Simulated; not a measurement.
# Band gap of HfS2 (1T monolayer) from density functionals to GW

Wanted: a ladder of band gaps for HfS2 (1T monolayer), from density functionals to G0W0.

Main program and level: unnamed code; density functionals, hybrids and G0W0, plane waves, PAW.

### Step 1. Starting point

The cell holds 3 atoms: 1 Hf and 2 S. Cell: a = 3.622 Å, b = 3.622 Å, c = 29.000 Å, α = 90.0°, β = 90.0°, γ = 120.0°. Vacuum lies along c.

As a file:

```cif
data_structure
_symmetry_space_group_name_H-M 'P 1'
_symmetry_Int_Tables_number 1
_cell_length_a 3.6222
_cell_length_b 3.6222
_cell_length_c 29.0000
_cell_angle_alpha 90.000
_cell_angle_beta 90.000
_cell_angle_gamma 120.000
_cell_volume 329.51
loop_
_atom_site_label
_atom_site_type_symbol
_atom_site_fract_x
_atom_site_fract_y
_atom_site_fract_z
_atom_site_occupancy
Hf1 Hf 0.00000 0.00000 0.50000 1
S2 S 0.33333 0.66667 0.55010 1
S3 S 0.66667 0.33333 0.44990 1
```

The structure was relaxed with PBE-D3(BJ). At the settings of the band run the largest force is still 0.07 eV/Å. The runs that relaxed it are not among those shown. Spin-orbit coupling is left out unless a step names it. The Coulomb interaction is cut off across the vacuum.

The logs state that the PAW files were generated under PBE.

### Step 2. PBE on the 6×6×1 mesh

Levels along a band path and on the mesh show where this functional puts the band edges.

This step: DFT, PBE, plane waves, PAW; PAW set soft_1.

The input, input.yaml:

```yaml
crystal:
  lattice:
    - [3.6221838344, 0.0, 0.0]
    - [-1.8110919172, 3.1369032178, 0.0]
    - [0.0, 0.0, 29.0]
  atoms:
    - { symbol: Hf, position: [0.0, 0.0, 0.5] }
    - { symbol: S, position: [0.3333333333, 0.6666666667, 0.5501038486] }
    - { symbol: S, position: [0.6666666667, 0.3333333333, 0.4498961514] }
  periodic: [true, true, false]
kpoints:
  mp_grid: { grid: [6, 6, 1] }
  band_path:
    path:
      - [0, 0, 0]
      - [0.5, 0, 0]
      - [0.3333333333333, 0.3333333333333, 0]
      - [0, 0, 0]
    npoints: 10
hamiltonian:
  xc: pbe
  pseudopotentials: { kind: paw, paw: { folder: soft_1 } }
scf:
  occupations: { method: fermi_dirac, width: 0.02 }
  n_extra_bands: 5
output:
  eigenvalues: true
  forces: true
  stress: true
  write_density: true
  write_potential: true
  elf: true
  volumetric_format: npy
```

On the command line:

```bash
> dft run input.yaml --threads 3 --pin off --max-ram 92160MiB --backend cuda --events-out ev --progress --plain --runs-dir out --devices 1 --max-vram 13GiB
```

Numbers of over 12 decimals in the logs are rounded to 6 here.

What it wrote:

```text
scf.n_extra_bands = 5 over 19 filled bands (N_el = 38.0): the run solves 24 bands
GPUs: using 1 of 1 available (devices: 1).
Engine: dft, x86_64-unknown-linux-gnu
Pseudopotentials: kind: paw
Pseudopotential: Hf, paw, valence charge 26, recommended cutoff 420 eV (normal), soft_1/Hf.paw
Pseudopotential: S, paw, valence charge 6, recommended cutoff 420 eV (normal), soft_1/S.paw
Functional definition: PBE
  parameter kappa = 0.804
  parameter beta = 0.066725
  exchange = pbe_x(kappa = kappa, mu = beta*pi^2/3)
  correlation = pbe_c(beta = beta)
device memory: the entry about to start is reckoned to put 3.7 GiB on a device that reports 59.2 GiB free (of which the cap on the GPU budget leaves the run 13.0 GiB)
GPU FFT provider: cuFFT
GPU libraries: cuBLAS 13.8.2, cuFFT 12.4.0, cuSOLVER 12.3.4
Crystal: 3 atoms, lattice volume = 329.511 Å³
Basis set: ecut = 420 eV, 6337 PW (Γ), exchange–correlation on 50×50×400 points (8 copies of the dense FFT grid, shifted against one another)
Bands: 24, of which v1, the nominal top of the filled ones, is band 19 counted from 1 (18 counted from 0)
Symmetry: 12 space group operations
Space group: P-3m1 (ITA 164), of the structure as read, at distance tolerance 6.9e-5 Å
k-points: 7 of 36
Non-local potential: Hf, projectors of the file, l = 0: 3, l = 1: 2, l = 2: 2, l = 3: 3
Non-local potential: S, projectors of the file, l = 0: 2, l = 1: 2, l = 2: 1
PAW form: soft (Blöchl's): semilocal exchange-correlation on the pseudo side does not see the compensation charge
PAW one-centre angular grid: Hf, 590 points (default); XC on 64 Gauss nodes
PAW one-centre angular grid: S, 110 points (default); XC on 64 Gauss nodes
Initial density: superposition of atomic densities (neutral atoms: chi_scale 0, normalization atom)
Initial wavefunctions: pseudopotential atomic-orbital guess
GPU buffer pool allocated for 125000 grid points (all kernels)
GPU transforms: local potential and band sums: pruned to the plane-wave sphere, on 25×25×200
Functional: x = pbe(κ = 0.804, μ = 0.219515), c = pbe(β = 0.066725)
SCF iter   1: F=—  HF=-17531.936076 eV  |F-HF|=—  |Δ(HF+E_count)|=         —  Δρ=2.41e-2  dr2=3.10e0  ethr=3.10e-3  ⟨swp⟩=16.3  Hψ=1419  notcnv=0
preconditioner: auto → none  [insulator: Δε(μ)=2.184 eV  Ē_g=12.021 eV  σ=0.020 eV  W_gap=1.00  n_scr=16 (ndim 8)  ℏωp=11.2 eV  f_vac=0.769  D(μ)=0.00/eV (n_scr^D=0)  ε∞_Penn≈1.9]
SCF iter   2: F=—  HF=-17531.267110 eV  |F-HF|=—  |Δ(HF+E_count)|=   6.69e-1  Δρ=1.32e-2  dr2=1.15e0  ethr=3.10e-3  ⟨swp⟩=4.1  Hψ=451  notcnv=0  defer=7
SCF iter   3: F=—  HF=-17531.071215 eV  |F-HF|=—  |Δ(HF+E_count)|=   1.96e-1  Δρ=6.42e-3  dr2=2.53e-1  ethr=3.03e-3  ⟨swp⟩=4.4  Hψ=409  notcnv=0  defer=7
SCF iter   4: F=—  HF=-17531.030913 eV  |F-HF|=—  |Δ(HF+E_count)|=   4.03e-2  Δρ=3.17e-3  dr2=2.59e-2  ethr=6.67e-4  ⟨swp⟩=3.6  Hψ=348  notcnv=0  defer=7
SCF iter   5: F=—  HF=-17531.032700 eV  |F-HF|=—  |Δ(HF+E_count)|=   1.79e-3  Δρ=8.24e-4  dr2=1.25e-3  ethr=6.81e-5  ⟨swp⟩=3.6  Hψ=386  notcnv=0  defer=7
SCF iter   6: F=—  HF=-17531.032105 eV  |F-HF|=—  |Δ(HF+E_count)|=   5.95e-4  Δρ=1.99e-4  dr2=1.87e-4  ethr=3.29e-6  ⟨swp⟩=2.7  Hψ=345  notcnv=0  defer=7
SCF iter   7: F=—  HF=-17531.032030 eV  |F-HF|=—  |Δ(HF+E_count)|=   7.53e-5  Δρ=5.03e-5  dr2=3.86e-6  ethr=4.91e-7  ⟨swp⟩=3.6  Hψ=392  notcnv=0  defer=7
SCF iter   8: F=—  HF=-17531.032270 eV  |F-HF|=—  |Δ(HF+E_count)|=   2.40e-4  Δρ=1.16e-5  dr2=2.52e-7  ethr=1.02e-8  ⟨swp⟩=4.0  Hψ=407  notcnv=0  defer=6
SCF iter   9: F=-17531.032270 eV  HF=-17531.032270 eV  |F-HF|=5.56e-8  |Δ(HF+E_count)|=   1.61e-7  Δρ=3.32e-6  dr2=6.80e-8  ethr=2.63e-10  ⟨swp⟩=26.4  Hψ=2232  notcnv=0
SCF 1 converged in 9 iterations: F = -17531.032270 eV  dr2 = 6.80e-8
[...]
device memory: the entry about to start is reckoned to put 2.4 GiB on a device that reports 59.5 GiB free (of which the cap on the GPU budget leaves the run 13.0 GiB)
NSCF: frozen V_eff on 31 k-points, pencils in batches of 32, up to order 108
WARN: The input density's exchange-correlation potential varies sharply where the density is thin. Do not read a vacuum level from v_tot or v_xc, or from such a field of the output density. On a cell that repeats whose density bears no net charge and no dipole along the vacuum's axis use v_es (v_loc + v_h of the components); under efield.dipole_correction with no amplitude use v_es + v_field, which holds any external [...]
SCF converged after 9 iterations
Free energy (F): -17531.032270 eV
Harris-Foulkes:  -17531.032270 eV  (|F-HF|=5.56e-8)
Internal energy: -17531.032270 eV  (E = F + TS)
E sigma→0 (E₀):  -17531.032270 eV
Fermi energy:    -5.735964 eV
--- Per-component energies (eV) ---
  E_band       = -790.045574
  E_kinetic    = 615.965949
  E_local      = -78380.825443  (includes V_loc(G=0)·N_el)
  E_nonlocal   = 130.051867
  E_hartree    = 38671.464379
  E_xc         = -443.790535
  E_vxc        = -419.383478  (∫ρ·V_xc dr)
  E_paw        = -8914.805797  (= ΣΔE_a)
  E_vpaw       = -78.827410  (= ΣTr[D̂ρ^β])
  E_aug_tail   = 0.000081  (compensation charges beyond the density's cutoff)
  E_ewald      = 30790.907228
  E_smearing   = -0.000000  (= −TS)
  E_closure    = 0.000000  (closes the sum)
  Σ components = -17531.032270   (vs F -17531.032270, Δ=0.00e0)
--- Forces (eV/Å), atoms counted from 1 ---
  atom   1  Hf     0.00000000     0.00000000     0.00000000
  atom   2  S     -0.00000000    -0.00000000     0.07279974
  atom   3  S      0.00000000     0.00000000    -0.07279974
  max |Σ_I F_I| component: 1.39e-17 eV/Å
--- 2D stress c σ (N/m, compression-positive) ---
        1.066922       0.000000       0.000000
        0.000000       1.066922       0.000000
        0.000000       0.000000       0.000000
  P = ½ c Tr σ = 1.0669 N/m
--- Band table (eV; the first three rows and the last of 7) ---
  k-point 0: bands = [... 15 lower, -8.9665, -7.2547, -6.3413, -6.3413, -4.2906, -4.2906, -3.5761, -1.0336, ... 1 higher]
  k-point 1: bands = [... 15 lower, -8.8204, -7.8624, -6.9288, -6.8540, -4.4289, -3.5147, -3.0521, -1.4608, ... 1 higher]
  k-point 2: bands = [... 15 lower, -8.8884, -8.7047, -7.3857, -7.2490, -4.9390, -2.6012, -2.3728, -0.6273, ... 1 higher]
  k-point 6: bands = [... 15 lower, -9.7984, -8.2331, -8.2331, -8.1521, -3.5359, -2.7288, -2.7288, -0.4102, ... 1 higher]
```

It took 4.2 s on 1 × NVIDIA H100 80GB HBM3 (shared by 6 runs) with 3 threads of AMD EPYC 7R13 (Zen 3), shared host; peak memory 1 GiB; 5.5 s of CPU time.

The column dr2 measures how far the density is from self-consistency, as an energy; F and HF (Harris–Foulkes) agree once it is small.

This step gave:

| Item | Value |
| --- | --- |
| filled bands | 19 |
| gap | 1.219 eV |
| valence top at | Γ |
| conduction bottom at | M |
| least direct gap | 2.051 eV |
| cell height | 29.00 Å |
| thickness between outer atoms | 2.906 Å |
| ionisation potential (top face) | 6.341 eV |
| electron affinity (top face) | 5.122 eV |

Over mesh and path the gap is 1.219 eV, from k = Γ to k = (0.500, 0.000, 0.000). The least direct gap found is 2.051 eV, at k = Γ. The program's warnings for this run: xc potential rough in thin density.

### Step 3. PBE+SOC on the 6×6×1 mesh

This run has two-component orbitals with spin-orbit coupling.

This step: DFT, PBE with spin-orbit coupling, plane waves, PAW; PAW set soft_1.

The input, input.yaml:

```yaml
crystal:
  lattice:
    - [3.6221838344, 0.0, 0.0]
    - [-1.8110919172, 3.1369032178, 0.0]
    - [0.0, 0.0, 29.0]
  atoms:
    - { symbol: Hf, position: [0.0, 0.0, 0.5] }
    - { symbol: S, position: [0.3333333333, 0.6666666667, 0.5501038486] }
    - { symbol: S, position: [0.6666666667, 0.3333333333, 0.4498961514] }
  periodic: [true, true, false]
kpoints:
  mp_grid: { grid: [6, 6, 1] }
  band_path:
    path: [[0.0, 0.0, 0.0], [0.5, 0.0, 0.0], [0.3333333333, 0.3333333333, 0.0]]
    npoints: 1
hamiltonian:
  xc: pbe
  pseudopotentials: { kind: paw_fr, paw: { folder: soft_1 } }
scf:
  occupations: { method: fermi_dirac, width: 0.02 }
  n_extra_bands: 10
magnetization:
  noncollinear: true
  spin_orbit: true
output:
  eigenvalues: true
  forces: true
  stress: true
```

What it wrote:

```text
[...]
GPUs: using 1 of 1 available (devices: 1).
[...]
non-collinear run that drives no moment, with spin-orbit: no starting moment large enough to seed its density (crystal.atoms[].spin), no starting occupations that ask for one, no magnetisation constraint and no magnetic field, so the semilocal B_xc is pinned to zero
[...]
GPU FFT provider: cuFFT
GPU libraries: cuBLAS 13.8.2, cuFFT 12.4.0, cuSOLVER 12.3.4
Crystal: 3 atoms, lattice volume = 329.511 Å³
Basis set: ecut = 420 eV, 6337 PW (Γ), exchange–correlation on 50×50×400 points (8 copies of the dense FFT grid, shifted against one another)
Bands: 48, of which v1, the nominal top of the filled ones, is band 38 counted from 1 (37 counted from 0)
Symmetry: 12 space group operations + 12 with time reversal
[...]
k-points: 7 of 36
[...]
Fermi energy:    -5.706083 eV
[...]
--- Forces (eV/Å), atoms counted from 1 ---
  atom   1  Hf     0.00000000     0.00000000     0.00000000
  atom   2  S     -0.00000000    -0.00000000     0.06020998
  atom   3  S     -0.00000000     0.00000000    -0.06020998
  max |Σ_I F_I| component: 9.25e-18 eV/Å
--- 2D stress c σ (N/m, compression-positive) ---
        0.971693       0.000000       0.000000
        0.000000       0.971693       0.000000
        0.000000       0.000000       0.000000
  P = ½ c Tr σ = 0.9717 N/m
--- Band table (eV; the first three rows and the last of 7) ---
  k-point 0: bands = [... 34 lower, -6.4074, -6.4074, -6.2736, -6.2736, -4.3132, -4.3132, -4.2797, -4.2797, ... 6 higher]
  k-point 1: bands = [... 34 lower, -6.9618, -6.9618, -6.8172, -6.8172, -4.4268, -4.4268, -3.5294, -3.5294, ... 6 higher]
  k-point 2: bands = [... 34 lower, -7.4213, -7.4213, -7.2123, -7.2123, -4.9327, -4.9327, -2.6402, -2.6402, ... 6 higher]
  k-point 6: bands = [... 34 lower, -8.2245, -8.2245, -8.1211, -8.1211, -3.5411, -3.5411, -2.8359, -2.8359, ... 6 higher]
[key lines of the parts left out:]
SCF converged after 8 iterations
Magnetization: |M| = 0.0000 μB,  M = (+0.0000, +0.0000, +0.0000) μB
Free energy (F): -17549.686931 eV
```

It took 6.6 s on 1 × NVIDIA H100 80GB HBM3 (shared by 6 runs) with 3 threads; peak memory 1.1 GiB; 8.8 s of CPU time.

Numbers from this step:

| Property | Result |
| --- | --- |
| gap | 1.157 eV |
| valence top at | Γ |
| conduction bottom at | M |
| least direct gap | 1.960 eV |
| cell height | 29.00 Å |
| thickness between outer atoms | 2.906 Å |
| ionisation potential (top face) | 6.274 eV |
| electron affinity (top face) | 5.117 eV |

Over mesh and listed points the gap is 1.157 eV, from k = Γ to k = (0.500, 0.000, 0.000). The least direct gap found is 1.960 eV, at k = Γ. PBE+SOC against PBE: 1.157 − 1.219 = −0.062 eV, with the same mesh, set of files (read in its fully relativistic form for the spin-orbit run) and cutoff, and both edges at the same k points. The spin-orbit run sees mesh and listed points alone, so its gap is an upper bound: the coupling can move an edge off these points, and the change over the zone, its sign included where it is small, is not known.

(Part 1 of 2 ends here.)

[Paths, hosts, dates, memory and timing lines, banners, echoed tables and standing remarks are left out of the program output.]

[Logs are printed without paths, hosts, clocks, repeated set-up lines and the standing remarks that a program may print on its own settings, such as how far it seeks lower states.]

[Runs of the session that timed out or met a known fault of the program may be left out.]

[Cells called generated may have been cut or substituted from an entry of the Crystallography Open Database or the Materials Project.]

[Hosts, paths, dates, database ids (printed as entryN), source tags and the programs' standing remarks are cut or masked in the printed files.]
